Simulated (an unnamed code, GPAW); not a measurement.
# Geometry or basis: what sets the conductance of a W chain with a Pt atom bridging one bond, part 2 of 4

How well does a W chain with a Pt atom bridging one bond conduct once its atoms have relaxed, and how much do cheaper levels lose?

GPAW 26.7.0 and the unnamed code; unnamed-code plane waves; relaxation of the junction with the lead ends held (the session's first sound run).

So far. Step 2 (Relaxation): The relaxation lowered the energy of the cell by 4.48 eV.

### Step 3. Plane waves, PBE

A plane-wave run comes first: its basis does not favour the atoms, so it serves as the reference for the orbital bases.

This step: unnamed-code plane waves; Landauer transmission by layers, zero bias (unnamed code).

Contents of input.yaml:

```yaml
crystal:
  lattice:
    - [9.0, 0.0, 0.0]
    - [0.0, 9.0, 0.0]
    - [0.0, 0.0, 36.2]
  atoms:
    - { symbol: W, position: [0.5, 0.5, 0.0310773481] }
    - { symbol: W, position: [0.5, 0.5, 0.0932320442] }
    - { symbol: W, position: [0.5, 0.5, 0.1553867403] }
    - { symbol: W, position: [0.5, 0.5, 0.2175414365] }
    - { symbol: W, position: [0.5, 0.5, 0.2796961326] }
    - { symbol: W, position: [0.5, 0.5, 0.3418508287] }
    - { symbol: W, position: [0.6516485142, 0.6478566663, 0.381754478] }
    - { symbol: W, position: [0.5177053893, 0.5167864789, 0.4214544636] }
    - { symbol: Pt, position: [0.5843902605, 0.5822075468, 0.4877279384] }
    - { symbol: W, position: [0.4904723952, 0.489749464, 0.550389152] }
    - { symbol: W, position: [0.6042620429, 0.6028217051, 0.5951472655] }
    - { symbol: W, position: [0.5, 0.5, 0.6581491713] }
    - { symbol: W, position: [0.5, 0.5, 0.7203038674] }
    - { symbol: W, position: [0.5, 0.5, 0.7824585635] }
    - { symbol: W, position: [0.5, 0.5, 0.8446132597] }
    - { symbol: W, position: [0.5, 0.5, 0.9067679558] }
    - { symbol: W, position: [0.5, 0.5, 0.9689226519] }
kpoints:
  mp_grid: { grid: [1, 1, 2] }
hamiltonian:
  xc: pbe
scf:
  occupations: { method: fermi_dirac, width: 0.1 }
output:
  transmission:
    leads: [[0, 1]]
    e_range: [-2, 2]
    de: 0.025
    kmesh: [1, 1]
    reduced_basis: true
  write_potential: true
  write_density: true
  volumetric_format: npy
```

Started as:

```
> dft run input.yaml --threads 4 --pin off --max-ram 8192MiB --backend cpu --events-out ev --progress --plain --runs-dir out
```

Numbers of over 12 decimals in the logs are rounded to 6 here.

Output:

```text
[...]
Crystal: 17 atoms, lattice volume = 2932.200 Å³
Basis set: ecut = 420 eV, 57341 PW (Γ)
Bands: 146, of which v1, the nominal top of the filled ones, is band 121 counted from 1 (120 counted from 0)
Symmetry: 1 space group operations
[...]
k-points: 2
[...]
SCF iter   1: F=—  HF=-178592.551475 eV  |F-HF|=—  |Δ(HF+E_count)|=         —  Δρ=6.74e-3  dr2=8.76e0  ethr=1.77e-3  ⟨swp⟩=7.0  Hψ=1087  notcnv=0
[...]
SCF iter  11: F=-178592.827375 eV  HF=-178592.827375 eV  |F-HF|=3.11e-8  |Δ(HF+E_count)|=   2.55e-8  Δρ=6.25e-7  dr2=5.17e-8  ethr=4.13e-11  ⟨swp⟩=11.5  Hψ=784  notcnv=0
SCF 1 converged in 11 iterations: F = -178592.827375 eV  dr2 = 5.17e-8
[...]
transmission: 45 of 270 steps passed
transmission: 90 of 270 steps passed
[...]
transmission: 270 of 270 steps passed
WARN: The output density's exchange-correlation potential varies sharply where the density is thin. Do not read a vacuum level from v_tot or v_xc, or from such a field of the output density. On a cell that repeats whose density bears no net charge and no dipole along the vacuum's axis use v_es (v_loc + v_h of the components); under efield.dipole_correction with no amplitude use v_es + v_field, which holds any externa [...]
SCF converged after 11 iterations
Free energy (F): -178592.827375 eV
[...]
Internal energy: -178591.833923 eV  (E = F + TS)
E sigma→0 (E₀):  -178592.330649 eV
Entropy (-TS):   -0.993452 eV (-58.438 meV/atom)
Fermi energy:    -1.934649 eV
[...]
--- Band table (eV) ---
  k-point 0: bands = [... 117 lower, -2.1357, -2.1072, -2.0546, -1.9601, -1.9222, -1.7856, -1.7399, -1.7399, ... 21 higher]
  k-point 1: bands = [... 117 lower, -2.1783, -2.0921, -2.0867, -1.9656, -1.8805, -1.8746, -1.7429, -1.7253, ... 21 higher]
--- Transmission ---
  basis      : 717 plane waves across, 45 finite elements along
  points     : 1, standing for a mesh of 1 x 1
  filling    : by the input's occupations and mesh, since the crystals that have channels conduct as metals do. If one of these is a semiconductor, that mesh has misplaced its level
  energies   : 161 from -2.000000 to 2.000000 eV about the Fermi level, 0.025000 eV apart; the leads are filled to 0.000000 eV, and channels, transmission and decay are at 0.000000 eV
  crystal 0  : W1, at the sites [0, 1], period 2.2500 Å, over 27.00 Å; its Hamiltonian steps by up to 5.5 meV
    offset         : up to 0.0000 Å between an atom of the period and one for which it stands
    filled         : 3.1 meV under the level at which it is neutral
    channels       : 6.000000e0 a spin
    conductance    : 5.6969e14 S/m² at 300 K; may be off by some 0.1 % by where its bands' edges are placed, 0.0 % from the distance to neutral
  junction   : crystal 0 to crystal 0, 0.70 to 34.65 Å
    transmission   : 1.657359e0 a spin
    error estimate : 5.943615e-4 a spin from the reduction of the transverse basis, at the most 1.753476e-3 at 0.025000 eV
    conductance    : 1.5734e14 S/m² at 300 K (1.5744e14 on every other energy)
    error estimate : 0.1 % from the energy spacing and 0.3 % from band edges of the leads and from resonances (wavevectors taken as independent; lower de), 0.4 % from the reduction of the transverse basis, 1.0 % from the steps of its leads' Hamiltonians or their offsets (lay more layers), 0.1 % from the distance to neutral
    resistance     : 4.6016e-3 Ω µm² beyond half of each lead's own
```

The job ended after 5 min (4 threads of Arm Neoverse N1, shared host; peak memory 4.2 GiB).

Reading the cycles: dr2 is the Hartree energy of the density residual (eV), the measure of convergence; HF is the Harris–Foulkes estimate of the energy, which meets the free energy F at convergence.

This step gave:

* free energy: -178592.8274 eV
* lead level: 0 eV from the Fermi level
* transmission at the Fermi level (one spin): 1.657
* open channels of the lead at the Fermi level (one spin): 6
* step of the potential along the lead: 5.5 meV
* offset of the lead: 0 Å
* filling of the lead less its bulk value, in size: 3.1 meV
* conductance: 1.645 G₀

One spin. The transmission, zone mean by energy, zero at the Fermi level:

| energy (eV) | transmission, zone mean |
| --- | --- |
| -2.000 | 0.591 |
| -1.800 | 0.721 |
| -1.600 | 1.04 |
| -1.400 | 1.50 |
| -1.200 | 1.18 |
| -1.000 | 0.910 |
| -0.800 | 1.04 |
| -0.600 | 1.03 |
| -0.400 | 1.24 |
| -0.200 | 1.52 |
| 0.000 | 1.66 |
| 0.200 | 1.71 |
| 0.400 | 1.77 |
| 0.525 | 1.80 |
| 0.600 | 1.77 |
| 0.800 | 1.74 |
| 1.000 | 1.45 |
| 1.200 | 1.26 |
| 1.400 | 0.970 |
| 1.600 | 0.707 |
| 1.800 | 0.627 |
| 2.000 | 0.0358 |

One spin. Table of open channels, zone mean by energy, zero at the Fermi level:

energy (eV), open channels, zone mean and a bar from the least value:
```
   -2.000       4.00 ###############
   -1.900       4.00 ###############
   -1.800       4.00 ###############
   -1.700       4.00 ###############
   -1.600       4.00 ###############
   -1.500       4.00 ###############
   -1.400       4.00 ###############
   -1.300       4.00 ###############
   -1.200       4.00 ###############
   -1.100       4.00 ###############
   -1.000       4.00 ###############
   -0.900       4.00 ###############
   -0.800       4.00 ###############
   -0.700       6.00 ##############################
   -0.600       6.00 ##############################
   -0.500       6.00 ##############################
   -0.400       6.00 ##############################
   -0.300       6.00 ##############################
   -0.200       6.00 ##############################
   -0.100       6.00 ##############################
    0.000       6.00 ##############################
    0.100       6.00 ##############################
    0.200       6.00 ##############################
    0.300       6.00 ##############################
    0.400       6.00 ##############################
    0.500       6.00 ##############################
    0.600       6.00 ##############################
    0.700       6.00 ##############################
    0.800       6.00 ##############################
    0.900       6.00 ##############################
    1.000       6.00 ##############################
    1.100       6.00 ##############################
    1.200       6.00 ##############################
    1.300       6.00 ##############################
    1.400       6.00 ##############################
    1.500       6.00 ##############################
    1.600       6.00 ##############################
    1.700       6.00 ##############################
    1.800       6.00 ##############################
    1.900       2.00 
    2.000       2.00
```

Crystal 0, spin -, k parallel (0, 0); distinct values, listed up to 1.5 1/Å. Im kz of the slowest decaying states against energy, zero at the Fermi level:

| energy (eV) | decay 1 (Å⁻¹) | decay 2 (Å⁻¹) | decay 3 (Å⁻¹) | decay 4 (Å⁻¹) |
| --- | --- | --- | --- | --- |
| -2.000 | 0.669 | 0.671 | 1.15 | 1.15 |
| -1.800 | 0.615 | 0.617 | 1.13 | 1.13 |
| -1.600 | 0.555 | 0.557 | 1.11 | 1.11 |
| -1.400 | 0.486 | 0.488 | 1.08 | 1.08 |
| -1.200 | 0.403 | 0.406 | 1.05 | 1.06 |
| -1.000 | 0.296 | 0.299 | 1.03 | 1.03 |
| -0.800 | 0.106 | 0.114 | 1.00 | 1.00 |
| -0.600 | 0.973 | 0.974 | 1.11 | 1.24 |
| -0.400 | 0.944 | 0.945 | 1.09 | 1.22 |
| -0.200 | 0.914 | 0.914 | 1.06 | 1.20 |
| 0.000 | 0.882 | 0.883 | 1.04 | 1.17 |
| 0.200 | 0.849 | 0.850 | 1.01 | 1.15 |
| 0.400 | 0.814 | 0.815 | 0.985 | 1.13 |
| 0.600 | 0.778 | 0.778 | 0.958 | 1.10 |
| 0.800 | 0.738 | 0.739 | 0.930 | 1.08 |
| 1.000 | 0.696 | 0.696 | 0.901 | 1.05 |
| 1.200 | 0.648 | 0.649 | 0.872 | 1.03 |
| 1.400 | 0.595 | 0.596 | 0.841 | 1.00 |
| 1.600 | 0.530 | 0.532 | 0.809 | 0.974 |
| 1.800 | 0.440 | 0.443 | 0.775 | 0.946 |
| 2.000 | 0.161 | 0.161 | 0.285 | 0.286 |

Crystal 0, spin -, k parallel (0, 0). The Re kz of states that move upwards by energy, zero at the Fermi level:

| energy (eV) | channel 1 (Å⁻¹) | channel 2 (Å⁻¹) | channel 3 (Å⁻¹) | channel 4 (Å⁻¹) | channel 5 (Å⁻¹) | channel 6 (Å⁻¹) |
| --- | --- | --- | --- | --- | --- | --- |
| -2.000 | -0.906 | -0.905 | 0.271 | 0.506 | - | - |
| -1.800 | -0.871 | -0.871 | 0.349 | 0.530 | - | - |
| -1.600 | -0.838 | -0.838 | 0.407 | 0.558 | - | - |
| -1.400 | -0.806 | -0.806 | 0.452 | 0.590 | - | - |
| -1.200 | -0.775 | -0.775 | 0.486 | 0.626 | - | - |
| -1.000 | -0.745 | -0.745 | 0.514 | 0.664 | - | - |
| -0.800 | -0.715 | -0.715 | 0.536 | 0.702 | - | - |
| -0.600 | -0.686 | -0.686 | 0.257 | 0.260 | 0.556 | 0.741 |
| -0.400 | -0.657 | -0.657 | 0.383 | 0.385 | 0.575 | 0.780 |
| -0.200 | -0.628 | -0.628 | 0.480 | 0.482 | 0.592 | 0.817 |
| 0.000 | -0.599 | -0.599 | 0.564 | 0.565 | 0.608 | 0.854 |
| 0.200 | -0.570 | -0.570 | 0.623 | 0.639 | 0.640 | 0.891 |
| 0.400 | -0.540 | -0.539 | 0.639 | 0.710 | 0.711 | 0.926 |
| 0.600 | -0.508 | -0.508 | 0.653 | 0.778 | 0.778 | 0.962 |
| 0.800 | -0.475 | -0.475 | 0.668 | 0.845 | 0.845 | 0.997 |
| 1.000 | -0.440 | -0.440 | 0.682 | 0.912 | 0.912 | 1.03 |
| 1.200 | -0.400 | -0.400 | 0.697 | 0.981 | 0.982 | 1.07 |
| 1.400 | -0.353 | -0.352 | 0.711 | 1.06 | 1.06 | 1.10 |
| 1.600 | -0.290 | -0.289 | 0.725 | 1.14 | 1.14 | 1.14 |
| 1.800 | -0.174 | -0.171 | 0.739 | 1.18 | 1.27 | 1.27 |
| 2.000 | 0.753 | 1.22 | - | - | - | - |

The electrostatic potential energy of an electron (with the applied field's), less the Fermi level, planar mean oscillates, so the rows of the table below give means over windows of 2.23 Å about each position, cut where the curve ends. Its first 14 maxima inside the range that stand out by 2 % of the span (Å: eV): 2.2: 4.04, 4.5: 4.03, 6.7: 4.01, 8.9: 3.93, 11.2: 3.82, 13.1: 1.97, 14.6: 1.96, 16.5: 3.90, 18.8: 3.77, 20.7: 2.44, 22.6: 3.52, 25.0: 3.97, 27.3: 3.97, 29.5: 4.02. Its first 14 minima: 1.2: 2.18, 3.4: 2.16, 5.7: 2.15, 7.9: 2.11, 10.1: 2.00, 12.5: 1.63, 13.9: 1.52, 15.2: 1.59, 17.7: 2.20, 20.0: 1.68, 21.5: 1.70, 23.8: 1.92, 26.1: 2.09, 28.3: 2.13.

Electrostatic potential energy of an electron (with the applied field's), less the Fermi level, planar mean against z; means over each step:

z (Å), electrostatic potential energy of an electron (with the applied field's), less the Fermi level, planar mean (eV) and a bar from the least value:
```
     1.11       3.09 ##############################
     3.34       3.08 ##############################
     5.57       3.07 #############################
     7.80       3.04 #############################
    10.03       2.94 ###########################
    12.26       2.39 ##############
    14.49       1.74 
    16.72       3.05 #############################
    18.95       2.84 ########################
    21.18       2.13 #########
    23.41       2.75 ######################
    25.64       3.03 ############################
    27.87       3.05 #############################
    30.10       3.09 ##############################
    32.33       3.10 ##############################
    34.56       3.10 ##############################
```

The valence density, planar mean oscillates, so the rows of the table below give means over windows of 2.23 Å about each position, cut where the curve ends. Its first 14 maxima inside the range that stand out by 2 % of the span (Å: e/Å³): 1.2: 0.125, 3.4: 0.125, 5.7: 0.126, 7.9: 0.126, 10.1: 0.126, 12.5: 0.133, 13.9: 0.142, 15.2: 0.135, 17.7: 0.196, 20.0: 0.132, 21.5: 0.132, 23.8: 0.127, 26.1: 0.126, 28.3: 0.125. Its first 14 minima: 2.2: 0.0326, 4.5: 0.0329, 6.7: 0.0329, 8.9: 0.0330, 11.3: 0.0340, 13.1: 0.0884, 14.6: 0.0917, 16.4: 0.0232, 18.8: 0.0270, 20.7: 0.0683, 22.6: 0.0279, 24.9: 0.0344, 27.3: 0.0329, 29.5: 0.0329.

Valence density, planar mean against z; means over each step:

z (Å), valence density, planar mean (e/Å³) and a bar from the least value:
```
     1.11      0.077 #
     3.34      0.077 #
     5.57      0.077 #
     7.80      0.077 #
    10.03      0.077 #
    12.26      0.091 ##########
    14.49      0.122 ##############################
    16.72      0.086 #######
    18.95      0.082 ####
    21.18      0.101 ################
    23.41      0.076 
    25.64      0.077 #
    27.87      0.077 #
    30.10      0.077 #
    32.33      0.077 #
    34.56      0.077 #
```

T at the Fermi level is 1.66 of 6 open channels a spin, without spin-orbit coupling, which is large for these atoms.

[end of part 2 of 4]

[Logs are printed without paths, hosts, clocks, repeated set-up lines and the standing remarks that a program may print on its own settings, such as how far it seeks lower states.]

[Hosts, paths, dates, database ids (printed as entryN), source tags and the programs' standing remarks are cut or masked in the printed files.]
